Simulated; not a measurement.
# Changed inputs in constrained RPA: NiI2 (1T sheet)

What does U in NiI2 (1T sheet) depend on besides the window?

Program: an electronic-structure code. Level of theory: constrained RPA on PBE, plane waves, PAW. Results are calculated unless marked as measured.

**1. Starting point**

The cell holds 3 atoms: 1 Ni and 2 I. Its edges and angles: a = 3.858 Å, b = 3.858 Å, c = 30.653 Å, α = 90.0°, β = 90.0°, γ = 120.0°. Vacuum lies along c.

The structure was relaxed with PBE. The structure was generated from a model, not taken from a measurement. The runs that relaxed it are not among those shown. The program's search for lower electronic states was switched off, so nothing shows that the state found is the lowest. Spin-orbit coupling is left out unless a step names it. The default PAW set here is soft_2. Its files were made with PBE. The Coulomb interaction is cut off across the vacuum.

**2. Base: Ni eg, bands v1 to c1, 6×6×1 mesh, medium accuracy**

Constrained RPA screens the interaction with every transition except those inside the target bands, which a later many-body model would treat itself.

The input, input.yaml:

```yaml
crystal:
  lattice:
    - [2.72826232, 0.0, -2.72826232]
    - [-2.72826232, 2.72826232, 0.0]
    - [17.69777555, 17.69777555, 17.69777555]
  atoms:
    - { symbol: Ni, position: [0.0, 0.0, 0.3168766563] }
    - { symbol: I, position: [0.3333333333, 0.6666666667, 0.3661364786] }
    - { symbol: I, position: [0.6666666667, 0.3333333333, 0.2676168339] }
  periodic: [true, true, false]
kpoints:
  mp_grid: { grid: [6, 6, 1] }
hamiltonian:
  xc: pbe
scf:
  occupations: { method: gaussian, width: 0.08 }
  n_extra_bands: 19
  max_iter: 150
  lower_state_search: "off"
output:
  crpa:
    kmesh: [6, 6, 1]
    target_bands: [v1, c1]
    projections: [{ species: Ni, l: d, shell: 3, orbitals: [dz2, dx2-y2] }]
  local_orbitals:
    kmesh: [12, 12, 1]
    orbitals: [{ species: Ni, l: d, shell: 3, orbitals: [dz2, dx2-y2] }]
    window: { bands: [v1, c1] }
    seedname: lo
```

Run with:

```sh
$ dft run input.yaml --threads 4 --pin off --max-ram 14745MiB --backend cpu --events-out ev --progress --plain --runs-dir out
```

Numbers of over 12 decimals in the logs are rounded to 6 here.

The log of the run:

```text
scf.n_extra_bands = 19 over 26 filled bands (N_el = 52.0): the run solves 45 bands
Engine: dft, aarch64-unknown-linux-gnu
Pseudopotentials: kind: paw
Pseudopotential: Ni, paw, valence charge 18, recommended cutoff 420 eV (normal), Ni.paw
Pseudopotential: I, paw, valence charge 17, recommended cutoff 420 eV (normal), I.paw
Functional definition: PBE
  parameter kappa = 0.804
  parameter beta = 0.066725
  exchange = pbe_x(kappa = kappa, mu = beta*pi^2/3)
  correlation = pbe_c(beta = beta)
Crystal: 3 atoms, lattice volume = 395.196 Å³
Basis set: ecut = 420 eV, 7795 PW (Γ)
Bands: 45, of which v1, the nominal top of the filled ones, is band 26 counted from 1 (25 counted from 0)
Symmetry: 12 space group operations
Space group: P-3m1 (ITA 164), of the structure as read, at distance tolerance 7.3e-5 Å
k-points: 7 of 36
Non-local potential: Ni, projectors of the file, l = 0: 3, l = 1: 2, l = 2: 3, l = 3: 1
Non-local potential: I, projectors of the file, l = 0: 2, l = 1: 2, l = 2: 2, l = 3: 2
PAW form: soft (Blöchl's): semilocal exchange-correlation on the pseudo side does not see the compensation charge
PAW one-centre angular grid: Ni, 590 points (default); XC on 64 Gauss nodes
PAW one-centre angular grid: I, 590 points (default); XC on 64 Gauss nodes
Initial density: superposition of atomic densities (neutral atoms: chi_scale 0, normalization atom), corrected by the library's trained network
Initial wavefunctions: pseudopotential atomic-orbital guess
Functional: x = pbe(κ = 0.804, μ = 0.219515), c = pbe(β = 0.066725)
SCF iter   1: F=—  HF=-20865.593792 eV  |F-HF|=—  |Δ(HF+E_count)|=         —  Δρ=1.25e-3  dr2=4.62e-3  ethr=1.77e-3  ⟨swp⟩=11.6  Hψ=2112  notcnv=0  defer=52
preconditioner: auto → LDOS  [insulator: Δε(μ)=0.092 eV  Ē_g=11.687 eV  σ=0.080 eV  W_gap=0.52  n_scr=48 (ndim 8)  ℏωp=9.2 eV  f_vac=0.772  D(μ)=3.61/eV (n_scr^D=12)  ε∞_Penn≈1.6  β→1.0]
SCF iter   2: F=—  HF=-20865.593578 eV  |F-HF|=—  |Δ(HF+E_count)|=   2.14e-4  Δρ=1.03e-3  dr2=6.22e-3  ethr=8.88e-6  ⟨swp⟩=3.7  Hψ=730  notcnv=0  defer=82
SCF iter   3: F=—  HF=-20865.592161 eV  |F-HF|=—  |Δ(HF+E_count)|=   1.42e-3  Δρ=5.73e-4  dr2=7.50e-4  ethr=8.88e-6  ⟨swp⟩=2.9  Hψ=474  notcnv=0  defer=82
SCF iter   4: F=—  HF=-20865.591957 eV  |F-HF|=—  |Δ(HF+E_count)|=   2.04e-4  Δρ=1.45e-4  dr2=4.59e-5  ethr=1.44e-6  ⟨swp⟩=3.0  Hψ=512  notcnv=0  defer=82
SCF iter   5: F=—  HF=-20865.592030 eV  |F-HF|=—  |Δ(HF+E_count)|=   7.32e-5  Δρ=3.16e-5  dr2=2.60e-6  ethr=8.83e-8  ⟨swp⟩=3.3  Hψ=453  notcnv=0  defer=82
SCF iter   6: F=—  HF=-20865.592030 eV  |F-HF|=—  |Δ(HF+E_count)|=   5.32e-8  Δρ=5.62e-6  dr2=1.88e-7  ethr=5.00e-9  ⟨swp⟩=3.0  Hψ=468  notcnv=0  defer=80
SCF iter   7: F=—  HF=-20865.592030 eV  |F-HF|=—  |Δ(HF+E_count)|=   2.09e-7  Δρ=1.24e-5  dr2=4.46e-7  ethr=1.92e-10  ⟨swp⟩=24.6  Hψ=2537  notcnv=0
SCF iter   8: F=—  HF=-20865.592030 eV  |F-HF|=—  |Δ(HF+E_count)|=   4.62e-8  Δρ=1.25e-5  dr2=4.24e-7  ethr=3.62e-10  ⟨swp⟩=1.0  Hψ=233  notcnv=0
SCF iter   9: F=-20865.592030 eV  HF=-20865.592030 eV  |F-HF|=2.50e-7  |Δ(HF+E_count)|=   2.22e-7  Δρ=4.87e-6  dr2=6.81e-8  ethr=1.92e-10  ⟨swp⟩=6.4  Hψ=1075  notcnv=0
SCF 1 converged in 9 iterations: F = -20865.592030 eV  dr2 = 6.81e-8
[...]
NSCF: frozen V_eff on 22 k-points
NSCF: frozen V_eff on 7 k-points
[...]
cRPA screening: q 1/36
cRPA screening: q 2/36
cRPA screening: q 8/36 (q-point 3)
cRPA screening: q 14/36 (q-point 4)
cRPA screening: q 17/36 (q-point 8)
cRPA screening: q 23/36 (q-point 9)
cRPA screening: q 35/36 (q-point 15)
SCF converged after 9 iterations
Free energy (F): -20865.592030 eV
Harris-Foulkes:  -20865.592030 eV  (|F-HF|=2.50e-7)
Internal energy: -20865.580429 eV  (E = F + TS)
E sigma→0 (E₀):  -20865.586230 eV
Entropy (-TS):   -0.011602 eV (-3.867 meV/atom)
Fermi energy:    -4.874209 eV
--- Per-component energies (eV) ---
  E_band       = -1849.598579
  E_kinetic    = 659.706650
  E_local      = -124804.466324  (includes V_loc(G=0)·N_el)
  E_nonlocal   = 462.427232
  E_hartree    = 61783.079822
  E_xc         = -338.777898
  E_vxc        = -363.689850  (∫ρ·V_xc dr)
  E_paw        = -11268.510053  (= ΣΔE_a)
  E_vpaw       = -1369.699955  (= ΣTr[D̂ρ^β])
  E_aug_tail   = 0.000478  (compensation charges beyond the density's cutoff)
  E_ewald      = 52640.959664
  E_smearing   = -0.011602  (= −TS)
  E_closure    = 0.000000  (closes the sum)
  Σ components = -20865.592030   (vs F -20865.592030, Δ=0.00e0)
--- Band table (eV; the first three rows and the last of 7) ---
  k-point 0: bands = [... 22 lower, -6.1593, -5.8510, -5.8510, -4.3072, -4.3072, -1.2388, -0.4802, -0.4359, ... 15 higher]
  k-point 1: bands = [... 22 lower, -6.3355, -5.8530, -5.8087, -5.0348, -4.4602, -0.5620, -0.2764, -0.1180, ... 15 higher]
  k-point 2: bands = [... 22 lower, -6.4042, -6.0280, -5.9631, -4.9525, -4.5526, -1.5536, 0.0478, 0.4662, ... 15 higher]
  k-point 6: bands = [... 22 lower, -6.2601, -6.0037, -6.0037, -5.0458, -5.0458, -1.0512, 1.0856, 1.0856, ... 15 higher]
  the weakly bound empty levels are not read free of the cell's end (no_gap_told)
--- cRPA (band scheme, projected local orbitals): target bands 26..27 (1-based), 2 Wannier function(s), 6×6×1 mesh, 54 bands' worth read of 59 solved, ecut_chi 136.0 eV, v(q+G=0) probe_charge, pair densities all_electron ---
  χ-basis size per q: N_G = 1394..1463
  window electrons = 2.0000, filled by tetrahedron_uncorrected; constrained ε̄⁻¹(q = 0, 0) head = 0.568592; min gauge Gram eig = 0.3658
  Kanamori averages over each shell's own Wannier functions (sites counted from 0, functions from 1):
    Site 0, 3D, 2 of 5 d orbitals (Wannier functions 1, 2; wannier90's mr 1, 4):
      screened: U = 2.2421 eV, U' = 1.6783 eV, J = 0.2819 eV
      screened, to within: U = 4.8e-3 eV, U' = 4.8e-3 eV, J = 5.0e-4 eV
      bare: V = 11.5905 eV, V' = 10.6496 eV, J = 0.4705 eV
  Hermiticity witness max|P − P†| over intra, direct and exchange elements: 7.11e-15 eV (screened), 2.52e-17 eV (bare)
  Reality witness max|Im| over intra, direct and exchange elements: 9.80e-16 eV (screened), 1.43e-17 eV (bare)
```

Elapsed: 5.6 min, on 4 threads of Arm Neoverse V1, shared host; peak memory 2.1 GiB; 21 min of CPU time.

The column dr2 measures how far the density is from self-consistency, as an energy; F and HF (Harris–Foulkes) agree once it is small.

This step gave:

* U: 2.242 eV
* U prime (inter-orbital): 1.678 eV
* J: 0.2819 eV
* bare V: 11.59 eV
* bare J: 0.4705 eV
* stated bound on U: 0.004800 eV
* U over bare V: 0.1934
* electrons in the window: 2.000
* head of the constrained inverse dielectric matrix: 0.5686
* least eigenvalue of the projection's overlap: 0.3658
* target functions: 2
* bands in the sums: 54
* r.m.s. miss of the model bands: 5.61e-4 eV
* width of the target bands: 0.9087 eV
* weight of the projected orbitals in the window: 0.5233

On the Ni eg shell, screening brings the on-site interaction from 11.6 eV down to U = 2.24 eV.

**3. Changed: 3×3×1 mesh**

Edit input.yaml of step 2 so:

```diff
@@ -21,9 +21,4 @@
   crpa:
-    kmesh: [6, 6, 1]
+    kmesh: [3, 3, 1]
     target_bands: [v1, c1]
     projections: [{ species: Ni, l: d, shell: 3, orbitals: [dz2, dx2-y2] }]
-  local_orbitals:
-    kmesh: [12, 12, 1]
-    orbitals: [{ species: Ni, l: d, shell: 3, orbitals: [dz2, dx2-y2] }]
-    window: { bands: [v1, c1] }
-    seedname: lo
```

The log of the run:

```text
[...]
Crystal: 3 atoms, lattice volume = 395.196 Å³
Basis set: ecut = 420 eV, 7795 PW (Γ)
Bands: 45, of which v1, the nominal top of the filled ones, is band 26 counted from 1 (25 counted from 0)
Symmetry: 12 space group operations
[...]
k-points: 7 of 36
[...]
SCF iter   1: F=—  HF=-20865.593792 eV  |F-HF|=—  |Δ(HF+E_count)|=         —  Δρ=1.25e-3  dr2=4.62e-3  ethr=1.77e-3  ⟨swp⟩=11.6  Hψ=2112  notcnv=0  defer=52
[...]
SCF iter   9: F=-20865.592030 eV  HF=-20865.592030 eV  |F-HF|=2.50e-7  |Δ(HF+E_count)|=   2.22e-7  Δρ=4.87e-6  dr2=6.81e-8  ethr=1.92e-10  ⟨swp⟩=6.4  Hψ=1075  notcnv=0
SCF 1 converged in 9 iterations: F = -20865.592030 eV  dr2 = 6.81e-8
[...]
NSCF: frozen V_eff on 3 k-points
[...]
cRPA screening: q 1/9
cRPA screening: q 2/9
cRPA screening: q 8/9 (q-point 5)
SCF converged after 9 iterations
Free energy (F): -20865.592030 eV
[...]
Internal energy: -20865.580429 eV  (E = F + TS)
E sigma→0 (E₀):  -20865.586230 eV
Entropy (-TS):   -0.011602 eV (-3.867 meV/atom)
Fermi energy:    -4.874209 eV
[...]
--- Band table (eV; the first three rows and the last of 7) ---
  k-point 0: bands = [... 22 lower, -6.1593, -5.8510, -5.8510, -4.3072, -4.3072, -1.2388, -0.4802, -0.4359, ... 15 higher]
  k-point 1: bands = [... 22 lower, -6.3355, -5.8530, -5.8087, -5.0348, -4.4602, -0.5620, -0.2764, -0.1180, ... 15 higher]
  k-point 2: bands = [... 22 lower, -6.4042, -6.0280, -5.9631, -4.9525, -4.5526, -1.5536, 0.0478, 0.4662, ... 15 higher]
  k-point 6: bands = [... 22 lower, -6.2601, -6.0037, -6.0037, -5.0458, -5.0458, -1.0512, 1.0856, 1.0856, ... 15 higher]
  the weakly bound empty levels are not read free of the cell's end (no_gap_told)
[...]
χ-basis size per q: N_G = 1394..1463
[...]
Site 0, 3D, 2 of 5 d orbitals (Wannier functions 1, 2; wannier90's mr 1, 4):
      screened: U = 2.2215 eV, U' = 1.6650 eV, J = 0.2782 eV
      screened, to within: U = 5.3e-3 eV, U' = 5.3e-3 eV, J = 5.7e-4 eV
      bare: V = 11.5083 eV, V' = 10.5868 eV, J = 0.4607 eV
[...]
```

It took 87 s on 4 threads; peak memory 1.9 GiB; 5.5 min of CPU time.

Numbers from this step:

```
U                                                 : 2.221 eV
U prime (inter-orbital)                           : 1.665 eV
J                                                 : 0.2782 eV
bare V                                            : 11.51 eV
bare J                                            : 0.4607 eV
stated bound on U                                 : 0.005278 eV
U over bare V                                     : 0.1930
electrons in the window                           : 2.000
head of the constrained inverse dielectric matrix : 0.5328
least eigenvalue of the projection's overlap      : 0.3658
target functions                                  : 2
bands in the sums                                 : 54
width of the target bands                         : 0.9087 eV
weight of the projected orbitals in the window    : 0.5233
```

On the Ni eg shell, screening brings the on-site interaction from 11.5 eV down to U = 2.22 eV.

**4. Changed: accuracy low**

Edit input.yaml of step 3 so:

```diff
@@ -21,4 +21,5 @@
   crpa:
-    kmesh: [3, 3, 1]
+    kmesh: [6, 6, 1]
     target_bands: [v1, c1]
     projections: [{ species: Ni, l: d, shell: 3, orbitals: [dz2, dx2-y2] }]
+    accuracy: low
```

The log of the run:

```text
[...]
Crystal: 3 atoms, lattice volume = 395.196 Å³
Basis set: ecut = 420 eV, 7795 PW (Γ)
Bands: 45, of which v1, the nominal top of the filled ones, is band 26 counted from 1 (25 counted from 0)
Symmetry: 12 space group operations
[...]
k-points: 7 of 36
[...]
the weakly bound empty levels are not read free of the cell's end (no_gap_told)
[...]
χ-basis size per q: N_G = 1394..1463
[...]
Site 0, 3D, 2 of 5 d orbitals (Wannier functions 1, 2; wannier90's mr 1, 4):
      screened: U = 2.2402 eV, U' = 1.6799 eV, J = 0.2802 eV
      screened, to within: U = 7.4e-2 eV, U' = 7.4e-2 eV, J = 6.5e-3 eV
      bare: V = 11.5905 eV, V' = 10.6496 eV, J = 0.4705 eV
[...]
[key lines of the parts left out:]
SCF converged after 9 iterations
Free energy (F): -20865.592030 eV
Fermi energy:    -4.874209 eV
```

Wall time 3.9 min (4 threads); peak memory 2.1 GiB.

This step gave:

* U: 2.240 eV
* U prime (inter-orbital): 1.680 eV
* J: 0.2802 eV
* bare V: 11.59 eV
* bare J: 0.4705 eV
* stated bound on U: 0.07354 eV
* U over bare V: 0.1933
* electrons in the window: 2.000
* head of the constrained inverse dielectric matrix: 0.5686
* least eigenvalue of the projection's overlap: 0.3658
* target functions: 2
* bands in the sums: 54
* width of the target bands: 0.9087 eV
* weight of the projected orbitals in the window: 0.5233

On the Ni eg shell, screening brings the on-site interaction from 11.6 eV down to U = 2.24 eV.

**5. Changed: sums over states on smooth products**

Edit input.yaml of step 4 so:

```diff
@@ -24,2 +24,5 @@
     projections: [{ species: Ni, l: d, shell: 3, orbitals: [dz2, dx2-y2] }]
-    accuracy: low
+    accuracy: sum_over_states
+    pair_densities: pseudo
+    n_empty_bands: 52
+    ecut_chi: 136
```

The log of the run:

```text
[...]
Crystal: 3 atoms, lattice volume = 395.196 Å³
Basis set: ecut = 420 eV, 7795 PW (Γ)
Bands: 45, of which v1, the nominal top of the filled ones, is band 26 counted from 1 (25 counted from 0)
Symmetry: 12 space group operations
[...]
k-points: 7 of 36
[...]
χ-basis size per q: N_G = 1394..1463
[...]
U and J over all bands: no bound (output.crpa.accuracy: sum_over_states); those below are of the sums over the bands read on the sphere of ecut_chi alone
[...]
Site 0, 3D, 2 of 5 d orbitals (Wannier functions 1, 2; wannier90's mr 1, 4):
      screened: U = 2.6437 eV, U' = 1.8541 eV, J = 0.3948 eV
      bare: V = 11.5905 eV, V' = 10.6496 eV, J = 0.4705 eV
[...]
[key lines of the parts left out:]
SCF converged after 9 iterations
Free energy (F): -20865.592030 eV
Fermi energy:    -4.874209 eV
```

Wall time 27 s (4 threads); peak memory 0.98 GiB; 1.7 min of CPU time.

This variant gives U = 2.64 eV against 2.24 eV. It is a finite sum over empty states with no bound on its error and stays out of the table below.

[end of part 1 of 2]

[Paths, hosts, dates, memory and timing lines, banners, echoed tables and standing remarks are left out of the program output.]

[Logs are printed without paths, hosts, clocks, repeated set-up lines and the standing remarks that a program may print on its own settings, such as how far it seeks lower states.]

[Runs of the session that timed out or met a known fault of the program may be left out.]

[Hosts, paths, dates, database ids (printed as entryN), source tags and the programs' standing remarks are cut or masked in the printed files.]
